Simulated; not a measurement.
# CsBr (model cell, started as zinc blende): phonon inputs changed

Wanted: the effect of changed and faulty phonon settings on CsBr (model cell, started as zinc blende).

Main program and level: unnamed code; DFT PBEsol, scalar-relativistic, plane waves, PAW.

Most raw output is cut from this account.

The structure was built from a prototype and need not be the compound's stable phase.

**1. Set-up**

It takes space group F-43m (No. 216, cubic). Conventional cell: a = 8.017 Å, b = 8.017 Å, c = 8.017 Å, α = 90.00°, β = 90.00°, γ = 90.00°. Cs has 4 Br at 3.47 Å nearest. Nearest to Br lie 4 Cs at 3.47 Å. Farther neighbours and most contacts between anions are not listed.

Coordinates:

```cif
data_structure
_symmetry_space_group_name_H-M 'P 1'
_symmetry_Int_Tables_number 1
_cell_length_a 5.6691
_cell_length_b 5.6691
_cell_length_c 5.6691
_cell_angle_alpha 60.000
_cell_angle_beta 60.000
_cell_angle_gamma 60.000
_cell_volume 128.83
loop_
_atom_site_label
_atom_site_type_symbol
_atom_site_fract_x
_atom_site_fract_y
_atom_site_fract_z
_atom_site_occupancy
Cs1 Cs 0.00000 0.00000 0.00000 1
Br2 Br 0.25000 0.25000 0.25000 1
```

**2. Zone-centre response**

The cell comes from relaxations at this level that are not shown. The zone centre comes first: it holds the modes that light can see, as far as symmetry allows. The response to a homogeneous field gives the Born charges and the dielectric tensor, and its change with displacement the Raman tensors.

File input.yaml:

```yaml
crystal:
  lattice:
    - [0.0, 4.0086544917, 4.0086544917]
    - [4.0086544917, 0.0, 4.0086544917]
    - [4.0086544917, 4.0086544917, 0.0]
  atoms:
    - { symbol: Cs, position: [0.0, 0.0, 0.0] }
    - { symbol: Br, position: [0.25, 0.25, 0.25] }
kpoints:
  mp_grid: { grid: [6, 6, 6] }
hamiltonian:
  xc: pbesol
scf:
  occupations: { method: fixed }
output:
  eigenvalues: true
phonons:
  method: dfpt
  dielectric: true
  rigid_motions: translations
  raman: true
```

Started as:

```
$ dft run input.yaml --threads 4 --pin off --max-ram 7168MiB --backend cpu --events-out ev --progress --plain --runs-dir out
```

It took 67 s on 4 threads of Arm Neoverse V2, shared host; peak memory 0.98 GiB.

This step gave:

| Quantity | Value |
| --- | --- |
| gap on the k-mesh | 4.102 eV |
| volume per atom | 64.42 Å³ |
| sum-rule residual before enforcement | 1.25e-4 eV/Å² |
| miss of the charge sum rule | 5.72e-6 e |
| point group | -43m |
| highest optical mode at the zone centre (no LO-TO term) | 79.85 cm⁻¹ |
| lowest optical zone-centre mode | 79.85 cm⁻¹ |
| mean high-frequency dielectric constant | 2.098 |
| largest Born charge (third of the trace) | 1.123 e |
| mean static dielectric constant | 3.612 |
| top of the zone-centre spectrum with the field | 104.8 cm⁻¹ |

Without the LO-TO term. Patterns of degenerate modes are one choice out of their space. The modes at Γ (shares of kinetic energy by element, %):

```
mode  frequency (cm⁻¹)  symmetry  Cs %  Br %
   1               0.0  acoustic    62    38
   2               0.0  acoustic    62    38
   3               0.0  acoustic    62    38
   4              79.8        T2    38    62
   5              79.8        T2    38    62
   6              79.8        T2    38    62
```

Displacements in mode 6 (79.8 cm⁻¹), the largest set to 1:
```
Cs1  0.00 -0.60  0.00
Br2  0.00  1.00  0.00
```

Before it was imposed, the acoustic sum rule was missed by 1.3e-4 eV/Å² and the charge sum rule by 5.7e-6 e. Small misses are needed for a sound result but don't prove that mesh and cutoff are converged. The lowest optical mode is real, 79.8 cm⁻¹.

**3. The dispersion**

Stability and thermal properties need the whole zone. Linear response on a 2×2×2 q mesh gives force constants as far as a supercell of that size would, and the tensors from the zone-centre run are typed in so that the long-range dipole term is interpolated apart.

input.yaml, the sections that differ from step 2:

```yaml
phonons:
  method: dfpt
  qmesh: [2, 2, 2]
  temperatures: { t_max: 1000, t_step: 50 }
  qpath:
    path:
      - [[0.0, 0.0, 0.0], [-0.5, -0.5, 0.0], [-0.375, -0.375, 0.25]]
      - [[-0.375, 0.0, 0.375], [0.0, 0.0, 0.0], [0.0, 0.0, 0.5], [-0.5, -0.25, 0.25], [-0.5, -0.5, 0.0]]
    npoints: 10
  non_analytic_term:
    high_frequency_dielectric_tensor: [[2.0982, 0.0, 0.0], [0.0, 2.0982, 0.0], [0.0, 0.0, 2.0982]]
    born_effective_charges:
      - { species: Cs, tensor: [[1.123, 0.0, 0.0], [0.0, 1.123, 0.0], [0.0, 0.0, 1.123]] }
      - { species: Br, tensor: [[-1.123, 0.0, 0.0], [0.0, -1.123, 0.0], [0.0, 0.0, -1.123]] }
    source: "zone-centre run at this cell"
# crystal, kpoints, hamiltonian, scf, output: as in step 2
```

It took 15 s on 4 threads; peak memory 0.7 GiB.

Numbers from this step:

| Property | Result |
| --- | --- |
| sum-rule residual before enforcement | 3.43e-5 eV/Å² |
| lowest frequency on the path | 0 cm⁻¹ |
| highest frequency on the path or at a solved wavevector | 104.8 cm⁻¹ |
| mean frequency | 55.7 cm⁻¹ |
| Debye temperature (second moment) | 116 K |
| logarithmic mean frequency | 46 cm⁻¹ |
| lowest mode on the q mesh (acoustic modes at Γ apart) | 11.8 cm⁻¹ |
| zero-point energy per atom | 10.35 meV |
| heat capacity at 300 K | 24.75 J/(mol atoms K) |
| vibrational entropy at 300 K | 62.74 J/(mol atoms K) |
| edges of the widest gap between branches, on path and mesh | 63.7, 70.1 cm⁻¹ |

Frequencies (cm⁻¹) solved at each irreducible wavevector; negative means imaginary. Frequencies by wavevector, by row:

| q in reciprocal lattice units | star | mode 1 | mode 2 | mode 3 | mode 4 | mode 5 | mode 6 |
| --- | --- | --- | --- | --- | --- | --- | --- |
| 0 0 0 | 1 | 0 | 0 | 0 | 79.8 | 79.8 | 79.8 |
| 0 0 -0.5 | 4 | 11.8 | 11.8 | 61.5 | 79 | 79 | 80 |
| 0 -0.5 -0.5 | 3 | 22.2 | 22.2 | 63.7 | 78 | 78 | 78.2 |

Symmetry leaves 3 wavevectors to solve. The lowest mode among them, the acoustic zeros apart, lies at q = (0, 0, -0.5) and is real, 11.8 cm⁻¹.

**4. Test: the unrelaxed cell**

The change under test: the unrelaxed cell. Away from rest the second derivatives are not those of a minimum. Against the base run the input also has its own field response in place of the typed tensors and a cap on SCF iterations.

File input.yaml:

```yaml
crystal:
  lattice:
    - [0.0, 3.94007, 3.94007]
    - [3.94007, 0.0, 3.94007]
    - [3.94007, 3.94007, 0.0]
  atoms:
    - { symbol: Cs, position: [0.0, 0.0, 0.0] }
    - { symbol: Br, position: [0.25, 0.25, 0.25] }
kpoints:
  mp_grid: { grid: [6, 6, 6] }
hamiltonian:
  xc: pbesol
scf:
  occupations: { method: fixed }
  max_iter: 100
output:
  eigenvalues: true
phonons:
  method: dfpt
  dielectric: true
  rigid_motions: translations
  qmesh: [2, 2, 2]
  temperatures: { t_max: 1000, t_step: 50 }
  qpath:
    path:
      - [[0.0, 0.0, 0.0], [-0.5, -0.5, 0.0], [-0.375, -0.375, 0.25]]
      - [[-0.375, 0.0, 0.375], [0.0, 0.0, 0.0], [0.0, 0.0, 0.5], [-0.5, -0.25, 0.25], [-0.5, -0.5, 0.0]]
    npoints: 10
```

Elapsed: 20 s, on 4 threads; peak memory 0.69 GiB.

The run finished. A setting was moved off its sound value on purpose, so it serves as a test and not as the result.

The fault put into the input: phonons at the unrelaxed input cell.

**5. Test: quadrupoles on**

The change under test: quadrupoles on. Quadrupoles are the next order of the long-range response. Against the base run the input also has its own field response in place of the typed tensors and no q mesh.

File input.yaml:

```yaml
crystal:
  lattice:
    - [0.0, 4.0086544917, 4.0086544917]
    - [4.0086544917, 0.0, 4.0086544917]
    - [4.0086544917, 4.0086544917, 0.0]
  atoms:
    - { symbol: Cs, position: [0.0, 0.0, 0.0] }
    - { symbol: Br, position: [0.25, 0.25, 0.25] }
kpoints:
  mp_grid: { grid: [6, 6, 6] }
hamiltonian:
  xc: pbesol
scf:
  occupations: { method: fixed }
output:
  eigenvalues: true
phonons:
  method: dfpt
  dielectric: true
  rigid_motions: translations
  dynamical_quadrupoles: true
```

Elapsed: 4.1 min, on 4 threads; peak memory 4 GiB.

This step gave:

```yaml
sum_rule_residual_before_enforcement: 1.05e-4 eV/Å²
```

Without the LO-TO term. Patterns of degenerate modes are one choice out of their space. Modes at Γ, with each element's share of the kinetic energy:

(Unchanged from step 2.)

With quadrupoles on the modes at Γ move by less than 0.1 cm⁻¹.

**6. Test: Gaussian smearing 0.01 eV**

The change under test: Gaussian smearing 0.01 eV. Smearing changes how the states near the Fermi level or the gap screen a displacement. Against the base run the input also has no typed dielectric and Born tensors.

input.yaml, the sections that differ from step 5:

```yaml
scf:
  occupations: { method: gaussian, width: 0.01 }
phonons:
  method: dfpt
  qmesh: [2, 2, 2]
  temperatures: { t_max: 1000, t_step: 50 }
  qpath:
    path:
      - [[0.0, 0.0, 0.0], [-0.5, -0.5, 0.0], [-0.375, -0.375, 0.25]]
      - [[-0.375, 0.0, 0.375], [0.0, 0.0, 0.0], [0.0, 0.0, 0.5], [-0.5, -0.25, 0.25], [-0.5, -0.5, 0.0]]
    npoints: 10
# crystal, kpoints, hamiltonian, output: as in step 5
```

Wall time 22 s (4 threads); peak memory 0.71 GiB.

This step gave:

```
sum-rule residual before enforcement : 4.04e-5 eV/Å²
miss of the charge sum rule          : 6.04e-6 e
mean frequency                       : 55.6 cm⁻¹
```

Frequencies (cm⁻¹) solved at each irreducible wavevector; negative means imaginary. Frequencies by wavevector, by row:

```csv
q in reciprocal lattice units,star,mode 1,mode 2,mode 3,mode 4,mode 5,mode 6
0 0 0,1,0,0,0,79.8,79.8,79.8
0 0 -0.5,4,11.8,11.8,61.5,79,79,80
0 -0.5 -0.5,3,22.2,22.2,63.7,78,78,78.2
```

Without the LO-TO term. Patterns of degenerate modes are one choice out of their space. Modes at Γ, with each element's share of the kinetic energy:

(Unchanged from step 2.)

With Gaussian smearing 0.01 eV the modes on the same q mesh, paired by rank, move by less than 0.1 cm⁻¹. The gap is many times the width, so the smearing changes the occupations by next to nothing.

**7. Outcome**

```json
{
 "highest optical mode at the zone centre (no LO-TO term), base": "79.8 cm⁻¹",
 "lowest optical zone-centre mode, base": "79.8 cm⁻¹",
 "highest optical mode at the zone centre (no LO-TO term), quadrupoles on": "79.8 cm⁻¹",
 "lowest optical zone-centre mode, quadrupoles on": "79.8 cm⁻¹",
 "highest optical mode at the zone centre (no LO-TO term), Gaussian smearing 0.01 eV": "79.8 cm⁻¹",
 "lowest optical zone-centre mode, Gaussian smearing 0.01 eV": "79.8 cm⁻¹"
}
```

Of the tests that ran, the largest move (10.5 cm⁻¹) comes with the unrelaxed cell. With the unrelaxed cell the modes on the same q mesh, paired by rank, move by up to 10.5 cm⁻¹, and the result is not to be trusted. With quadrupoles on the modes at Γ move by less than 0.1 cm⁻¹. With Gaussian smearing 0.01 eV the modes on the same q mesh, paired by rank, move by less than 0.1 cm⁻¹. The gap is many times the width, so the smearing changes the occupations by next to nothing. The program warns that the interpolation holds no quadrupole term, so branches close to Γ can be off in this crystal. Spin-orbit coupling is left out, which can matter for the heavy elements here. The starting cell was built on a prototype and not taken from a measurement, so the phase need not exist. These are harmonic frequencies at zero temperature: anharmonic shifts, linewidths and thermal expansion are left out.

[Logs are printed without paths, hosts, clocks, repeated set-up lines and the standing remarks that a program may print on its own settings, such as how far it seeks lower states.]

[Hosts, paths, dates, database ids (printed as entryN), source tags and the programs' standing remarks are cut or masked in the printed files.]
